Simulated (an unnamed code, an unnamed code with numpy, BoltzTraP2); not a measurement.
## Strain and the band edges of Ca2TeS (invented, started as alpha-NaFeO2)

Aim: how do the band edges of Ca2TeS (invented, started as alpha-NaFeO2) move and split under small strains? The cell was relaxed beforehand at this level; its volume lies 4.3 % under that of the starting entry.

Method: DFT PBEsol, scalar-relativistic, plane waves, PAW, in the unnamed code.

Most raw output is cut from this account.

**1. Starting point**

It takes space group R-3m (No. 166, trigonal). The conventional cell has a = 4.200 Å, b = 4.200 Å, c = 20.803 Å, α = 90.00°, β = 90.00°, γ = 120.00°. S has 6 Ca at 2.88 Å nearest. Te has 6 Ca at 3.09 Å nearest. Nearest to Ca lie 3 S at 2.88 Å and 3 Te at 3.09 Å. Farther neighbours and most contacts between anions are not listed.

**2. Tighter thresholds**

The runs that follow take small differences, which need a base closer to rest than an ordinary relaxation gives.

input.yaml reads:

```yaml
crystal:
  lattice:
    - [2.099794409, 1.2123168673, 6.9344910641]
    - [-2.099794409, 1.2123168673, 6.9344910641]
    - [0.0, -2.4246337345, 6.9344910641]
  atoms:
    - { symbol: S, position: [1.0, 0.0, 0.0] }
    - { symbol: Te, position: [0.5, 0.5, 0.5] }
    - { symbol: Ca, position: [0.2585886154, 0.2585886154, 0.2585886154] }
    - { symbol: Ca, position: [0.7414113846, 0.7414113846, 0.7414113846] }
kpoints:
  mp_grid: { grid: [9, 9, 9] }
hamiltonian:
  xc: pbesol
scf:
  occupations: { method: fixed }
output:
  forces: true
  stress: true
  eigenvalues: true
relax:
  adjacent_minimum: "off"
  f_tol: 0.001
  max_steps: 60
  cell: { stress_tol: 0.01 }
```

Command:

```
$ dft run input.yaml --threads 2 --pin off --max-ram 5120MiB --backend cpu --events-out ev --progress --plain --runs-dir out
```

It took 15 s on 2 threads of Arm Neoverse V1, shared host; peak memory 0.49 GiB.

Little changed from the start: no atom moved by 0.005 Å and no cell edge by 0.1 %.

This step gave:

```
free energy                         : -11381.4352 eV
pressure                            : -4.10e-4 GPa
energy per atom                     : -2845.3588 eV
volume per atom                     : 26.48 Å³
VBM k                               : 0, 0, 0
CBM k                               : 0.1111, -0.4444, -0.4444
gap on the ground-state mesh        : 1.200 eV
direct gap on the ground-state mesh : 2.124 eV
```

**3. Curvature at the band edges**

The curvature is taken from levels at small steps around each extremum, in 13 directions and at two step lengths.

input.yaml, the sections that differ from step 2:

```yaml
scf:
  occupations: { method: gaussian, width: 0.01 }
  n_extra_bands: 10
output:
  eigenvalues: true
  eigenstates:
    kpoints:
      - [0.0, -0.5, -0.5]
      - [0.002673541, -0.502673541, -0.5]
      - [0.00154357, -0.49845643, -0.50308714]
      - [0.008829268, -0.491170732, -0.491170732]
      - [0.002981948, -0.500799011, -0.502182937]
      - [0.000799011, -0.502981948, -0.497817063]
      - [0.008133715, -0.495647244, -0.493756765]
      - [-0.004352756, -0.508133715, -0.506243235]
      [... 98 more points cut here ...]
checkpoint:
  read: start.run
  write: ck
  compress: false
  write_wavefunctions: false
  write_every: 100000
# crystal, kpoints, hamiltonian: as in step 2
# relax: removed
```

Run time: 11 s. Hardware: 2 threads; peak memory 0.49 GiB; 21 s of CPU time.

Numbers from this step:

```
gap                             : 1.163 eV
least direct gap at the extrema : 2.105 eV
```

Principal masses from central differences at 0.008 and 0.03 1/Å; none where several bands meet, where no mass tensor could be fitted or where the gap at the point is too small for a parabola. Band extrema:

```csv
band,point,k1,k2,k3,valleys in the zone,degeneracy,E - E_VBM (eV),direct gap there (eV),m1 (m_e),m2 (m_e),m3 (m_e),DOS mass of one valley (m_e),conductivity mass (m_e),non-parabolicity (1/eV)
conduction,F,0,-0.5,-0.5,3,1,1.163,2.105,0.253,0.283,1.42,0.467,0.366,-
valence,Γ,0,0,0,1,2,0,2.559,-,-,-,-,-,-
```

The refined gap is 1.163 eV, 37 meV under the value on the ground-state mesh, which misses an extremum. Spin–orbit coupling is left out, and with these heavy atoms it can move the edges and change the masses.

**4. Strained cell: uniform, +0.5 %**

Uniform scaling of the cell gives the volume potentials and the stiffness against it.

The cell differs from the one that the last finished run ended in (a 7.346 → 7.383 Å, b 7.346 → 7.383 Å, c 7.346 → 7.383 Å).

input.yaml reads:

```yaml
crystal:
  lattice:
    - [2.110293381, 1.2183784516, 6.9691635194]
    - [-2.110293381, 1.2183784516, 6.9691635194]
    - [0.0, -2.4367569032, 6.9691635194]
  atoms:
    - { symbol: S, position: [1.0, 0.0, 0.0] }
    - { symbol: Te, position: [0.5, 0.5, 0.5] }
    - { symbol: Ca, position: [0.2585886154, 0.2585886154, 0.2585886154] }
    - { symbol: Ca, position: [0.7414113846, 0.7414113846, 0.7414113846] }
kpoints:
  mp_grid: { grid: [6, 6, 6] }
hamiltonian:
  xc: pbesol
scf:
  occupations: { method: gaussian, width: 0.01 }
  n_extra_bands: 8
output:
  forces: true
  stress: true
  eigenvalues: true
  eigenstates:
    kpoints: [[0.0, 0.5, 0.5], [0.5, 0.0, 0.5], [0.5, 0.5, 0.0], [0.0, 0.0, 0.0]]
  write_potential: true
  volumetric_format: npy
relax:
  adjacent_minimum: "off"
  f_tol: 0.002
  max_steps: 30
```

The job ended after 9.6 s (2 threads; peak memory 0.42 GiB; 19 s of CPU time).

No atom moved by 0.005 Å in the relaxation.

From the run's Fermi level; bands 1 to 21 are filled. Levels at the listed points:

| k1 | k2 | k3 | band 19 (eV) | band 20 (eV) | band 21 (eV) | band 22 (eV) | band 23 (eV) | band 24 (eV) |
| --- | --- | --- | --- | --- | --- | --- | --- | --- |
| 0 | 0.5 | 0.5 | -2.519 | -2.041 | -1.527 | 0.6058 | 2.933 | 3.566 |
| 0.5 | 0 | 0.5 | -2.519 | -2.041 | -1.527 | 0.6058 | 2.933 | 3.566 |
| 0.5 | 0.5 | 0 | -2.519 | -2.041 | -1.527 | 0.6058 | 2.933 | 3.566 |
| 0 | 0 | 0 | -1.248 | -0.6058 | -0.6058 | 1.906 | 2.287 | 2.287 |

The pressure is -0.70 GPa.

**5. Strained cell: uniform, -0.5 %**

The same strain reversed: the difference of the two runs gives the linear term.

The cell differs from the one that the last finished run ended in (a 7.383 → 7.309 Å, b 7.383 → 7.309 Å, c 7.383 → 7.309 Å).

input.yaml, as its differences from that of step 4:

```diff
@@ -2,5 +2,5 @@
   lattice:
-    - [2.110293381, 1.2183784516, 6.9691635194]
-    - [-2.110293381, 1.2183784516, 6.9691635194]
-    - [0.0, -2.4367569032, 6.9691635194]
+    - [2.0892954369, 1.206255283, 6.8998186088]
+    - [-2.0892954369, 1.206255283, 6.8998186088]
+    - [0.0, -2.4125105659, 6.8998186088]
   atoms:
```

Elapsed: 8.4 s, on 2 threads; peak memory 0.41 GiB; 16 s of CPU time.

No atom moved by 0.005 Å in the relaxation.

From the run's Fermi level; bands 1 to 21 are filled. Levels at the listed points:

```
 k1   k2   k3  band 19 (eV)  band 20 (eV)  band 21 (eV)  band 22 (eV)  band 23 (eV)  band 24 (eV)
  0  0.5  0.5        -2.554        -2.042        -1.518        0.5564         3.013         3.689
0.5    0  0.5        -2.554        -2.042        -1.518        0.5564         3.013         3.689
0.5  0.5    0        -2.554        -2.042        -1.518        0.5564         3.013         3.689
  0    0    0        -1.219       -0.5564       -0.5564         2.046         2.294         2.294
```

The pressure is 0.78 GPa.

**6. Strained cell: along x, +0.5 %**

A stretch along x gives the potentials and stresses for that axis.

The cell differs from the one that the last finished run ended in (a 7.309 → 7.349 Å, b 7.309 → 7.349 Å, c 7.309 → 7.346 Å).

input.yaml, as its differences from that of step 5:

```diff
@@ -2,5 +2,5 @@
   lattice:
-    - [2.0892954369, 1.206255283, 6.8998186088]
-    - [-2.0892954369, 1.206255283, 6.8998186088]
-    - [0.0, -2.4125105659, 6.8998186088]
+    - [2.110293381, 1.2123168673, 6.9344910641]
+    - [-2.110293381, 1.2123168673, 6.9344910641]
+    - [0.0, -2.4246337345, 6.9344910641]
   atoms:
```

Wall time 17 s (2 threads); peak memory 0.48 GiB; 33 s of CPU time.

No atom moved by 0.005 Å in the relaxation.

From the run's Fermi level; bands 1 to 21 are filled. Levels at the listed points:

```csv
k1,k2,k3,band 19 (eV),band 20 (eV),band 21 (eV),band 22 (eV),band 23 (eV),band 24 (eV)
0,0.5,0.5,-2.522,-2.038,-1.522,0.5889,2.967,3.61
0.5,0,0.5,-2.522,-2.038,-1.522,0.5889,2.967,3.61
0.5,0.5,0,-2.526,-2.034,-1.559,0.5871,2.954,3.598
0,0,0,-1.23,-0.6134,-0.5871,1.955,2.265,2.3
```

**7. Strained cell: along x, -0.5 %**

The cell differs from the one that the last finished run ended in (γ 33.4 → 33.1°; other edges change by under 0.2 %).

input.yaml, as its differences from that of step 6:

```diff
@@ -2,4 +2,4 @@
   lattice:
-    - [2.110293381, 1.2123168673, 6.9344910641]
-    - [-2.110293381, 1.2123168673, 6.9344910641]
+    - [2.0892954369, 1.2123168673, 6.9344910641]
+    - [-2.0892954369, 1.2123168673, 6.9344910641]
     - [0.0, -2.4246337345, 6.9344910641]
```

Run time: 12 s. Hardware: 2 threads; peak memory 0.48 GiB; 23 s of CPU time.

Hardly anything moved in the relaxation; the energy changed by under 0.2 meV an atom.

From the run's Fermi level; bands 1 to 21 are filled. Levels at the listed points:

```csv
k1,k2,k3,band 19 (eV),band 20 (eV),band 21 (eV),band 22 (eV),band 23 (eV),band 24 (eV)
0,0.5,0.5,-2.564,-2.057,-1.537,0.5616,2.966,3.636
0.5,0,0.5,-2.564,-2.057,-1.537,0.5616,2.966,3.636
0.5,0.5,0,-2.559,-2.062,-1.499,0.5632,2.978,3.651
0,0,0,-1.25,-0.5888,-0.5615,1.983,2.27,2.305
```

**8. Strained cell: along z, +0.5 %**

A stretch along z gives the potentials and stresses for that axis.

The cell differs from the one that the last finished run ended in (a 7.343 → 7.379 Å, b 7.343 → 7.379 Å, c 7.346 → 7.379 Å).

input.yaml, as its differences from that of step 7:

```diff
@@ -2,5 +2,5 @@
   lattice:
-    - [2.0892954369, 1.2123168673, 6.9344910641]
-    - [-2.0892954369, 1.2123168673, 6.9344910641]
-    - [0.0, -2.4246337345, 6.9344910641]
+    - [2.099794409, 1.2123168673, 6.9691635194]
+    - [-2.099794409, 1.2123168673, 6.9691635194]
+    - [0.0, -2.4246337345, 6.9691635194]
   atoms:
```

Elapsed: 8.2 s, on 2 threads; peak memory 0.42 GiB; 16 s of CPU time.

From the run's Fermi level; bands 1 to 21 are filled. Levels at the listed points:

```csv
k1,k2,k3,band 19 (eV),band 20 (eV),band 21 (eV),band 22 (eV),band 23 (eV),band 24 (eV)
0,0.5,0.5,-2.558,-2.062,-1.518,0.5807,2.941,3.601
0.5,0,0.5,-2.558,-2.062,-1.518,0.5807,2.941,3.601
0.5,0.5,0,-2.558,-2.062,-1.518,0.5807,2.941,3.601
0,0,0,-1.267,-0.5807,-0.5807,1.935,2.293,2.293
```

**9. Strained cell: along z, -0.5 %**

The opposite sign, so that central differences cancel the even orders.

The cell differs from the one that the last finished run ended in (a 7.379 → 7.313 Å, b 7.379 → 7.313 Å, c 7.379 → 7.313 Å, α 33.1 → 33.4°, β 33.1 → 33.4°, γ 33.1 → 33.4°).

input.yaml, as its differences from that of step 8:

```diff
@@ -2,5 +2,5 @@
   lattice:
-    - [2.099794409, 1.2123168673, 6.9691635194]
-    - [-2.099794409, 1.2123168673, 6.9691635194]
-    - [0.0, -2.4246337345, 6.9691635194]
+    - [2.099794409, 1.2123168673, 6.8998186088]
+    - [-2.099794409, 1.2123168673, 6.8998186088]
+    - [0.0, -2.4246337345, 6.8998186088]
   atoms:
```

Wall time 8 s (2 threads); peak memory 0.42 GiB.

From the run's Fermi level; bands 1 to 21 are filled. Levels at the listed points:

| k1 | k2 | k3 | band 19 (eV) | band 20 (eV) | band 21 (eV) | band 22 (eV) | band 23 (eV) | band 24 (eV) |
| --- | --- | --- | --- | --- | --- | --- | --- | --- |
| 0 | 0.5 | 0.5 | -2.515 | -2.021 | -1.529 | 0.5822 | 3.005 | 3.66 |
| 0.5 | 0 | 0.5 | -2.515 | -2.021 | -1.529 | 0.5822 | 3.005 | 3.66 |
| 0.5 | 0.5 | 0 | -2.515 | -2.021 | -1.529 | 0.5822 | 3.005 | 3.66 |
| 0 | 0 | 0 | -1.2 | -0.5822 | -0.5822 | 2.017 | 2.288 | 2.288 |

**10. Deformation potentials**

Levels of different cells share no zero. Differences between bands need none; single edges are taken against a deep semicore band.

This step: DFT PBEsol, scalar-relativistic, plane waves, PAW (unnamed code with numpy post-processing).

This step gave:

```yaml
modulus_for_uniform_scaling_voigt: 49.4 GPa
conduction_volume_potential: 5.569 eV, from the deepest semicore band
valence_volume_potential: 2.273 eV, from the deepest semicore band
longitudinal_constants: 89.2, 89.2, 83 GPa, along x, y and z of the run's Cartesian frame, ions relaxed
effective_acoustic_potentials: 5.55, 4.52 eV, electrons and holes, as the scattering model takes them: the volume part, with a shear part where a uniaxial potential or b and d were obtained; below cubic symmetry the r.m.s. over the strain directions that were run, each counted once
bulk_modulus: 49.4 GPa
volume_deformation_potential_of_the_gap: 3.296 eV, dE_gap/dlnV
pressure_coefficient_of_the_gap: -66.8 meV/GPa
```

Central differences at +-0.005; hydro per unit volume strain; mean over a degenerate set; potential at the nuclei: smooth potential under a Gaussian of 0.2 Å, mean over atoms; neither reference gives absolute potentials. Deformation, by row:

```csv
strain,band,point,kx (Å⁻¹),ky (Å⁻¹),kz (Å⁻¹),"dE/d(strain), from the electrostatic potential at the nuclei (eV)",the same from the deepest semicore band (eV),lowest branch less the mean (eV),highest branch less the mean (eV)
hydro,conduction,F,0.748,0.432,-0.302,-,5.569,-,-
hydro,valence,Γ,0,0,0,-,2.273,0,0
xx,conduction,F,0.748,0.432,-0.302,-,5.728,-,-
xx,conduction,F,0,-0.864,-0.302,-,5.391,-,-
xx,valence,Γ,0,0,0,-,0.478,-2.677,2.677
zz,conduction,F,0.748,0.432,-0.302,-,5.483,-,-
zz,valence,Γ,0,0,0,-,5.783,0,0
```

One per cent more volume, by uniform scaling, moves the gap of 1.16 eV by +33 meV.

**11. What came out**

* modulus for uniform scaling (Voigt): 49.4 GPa
* conduction volume potential: 5.569 eV, from the deepest semicore band
* valence volume potential: 2.273 eV, from the deepest semicore band
* longitudinal constants: 89.2, 89.2, 83 GPa, along x, y and z of the run's Cartesian frame, ions relaxed
* effective acoustic potentials: 5.55, 4.52 eV, electrons and holes, as the scattering model takes them: the volume part, with a shear part where a uniaxial potential or b and d were obtained; below cubic symmetry the r.m.s. over the strain directions that were run, each counted once
* bulk modulus: 49.4 GPa
* volume deformation potential of the gap: 3.296 eV, dE_gap/dlnV
* pressure coefficient of the gap: -66.8 meV/GPa

The gap changes by 3.30 eV per unit of uniform volume strain, and by -67 meV per GPa of hydrostatic pressure. Uniform shrinking of the cell narrows the gap. Differences between bands need no reference. Shifts of a single edge depend on the reference, and the one used here is not absolute. Spin–orbit coupling is left out, which can shift and split bands of the heavier elements. The structure was built on a prototype and is not known to exist; its stability against other structures was not tested.

[Launcher and loader lines and one remark on files are left out of these logs.]

[Logs are printed without paths, hosts, clocks, repeated set-up lines and the standing remarks that a program may print on its own settings, such as how far it seeks lower states.]

[Hosts, paths, dates, database ids (printed as entryN), source tags and the programs' standing remarks are cut or masked in the printed files.]
